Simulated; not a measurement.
Records of electronic-structure calculations.

```
Lattice dynamics of Ca3PbS (model cell, started as antiperovskite)
1.0
     5.19091    0.00000    0.00000
     0.00000    5.19091    0.00000
     0.00000    0.00000    5.19091
Pb S Ca
1 1 3
Direct
  0.00000 0.00000 0.00000
  0.50000 0.50000 0.50000
  0.50000 0.50000 0.00000
  0.50000 0.00000 0.50000
  0.00000 0.50000 0.50000
# method: DFT LDA, scalar-relativistic, plane waves, PAW; PAW set soft_1
# program: unnamed code
# settings of one run: cutoff 420 eV, 8×8×8 k-mesh, 2×2×2 q-mesh, Methfessel-Paxton occupations, smearing width 0.2 eV, PAW set soft 1
# cost: 2 runs, 2.8 min in all on 8 threads of Intel Xeon 6975P-C (Granite Rapids), shared host (the runs of this entry)
# notes: The structure was built from a prototype and need not be the compound’s stable phase. The program’s warnings: eigensolver not converged, phonon interpolation lacks dipole term and vibrations at or below zero. With no gap, or one that is small against the smearing, the frequencies hang on the k mesh and the smearing, most of all near Kohn anomalies. Spin-orbit coupling is left out, which can matter for the heavy elements here. The PAW files were made for PBE and serve the other functionals too. A phonon run warned that its eigensolver left some bands unconverged in a pass. The starting cell was built on a prototype and not taken from a measurement, so the phase need not exist. [rest of the remark cut]
# space group (within 0.01 Å): Pm-3m
# volume per atom: 28.0 Å³
# gap on the k-mesh: 0.0291 eV
# highest optical mode at the zone centre (no LO-TO term): 385 cm⁻¹
# lowest optical zone-centre mode: 51.2 cm⁻¹
# lowest mode on the q mesh (acoustic modes at Γ apart): -78.1 cm⁻¹
# highest frequency on the path or at a solved wavevector: 386 cm⁻¹
# imaginary modes on the 2×2×2 q mesh: yes
```

[Logs are printed without paths, hosts, clocks, repeated set-up lines and the standing remarks that a program may print on its own settings, such as how far it seeks lower states.]

[Hosts, paths, dates, database ids (printed as entryN), source tags and the programs' standing remarks are cut or masked in the printed files.]
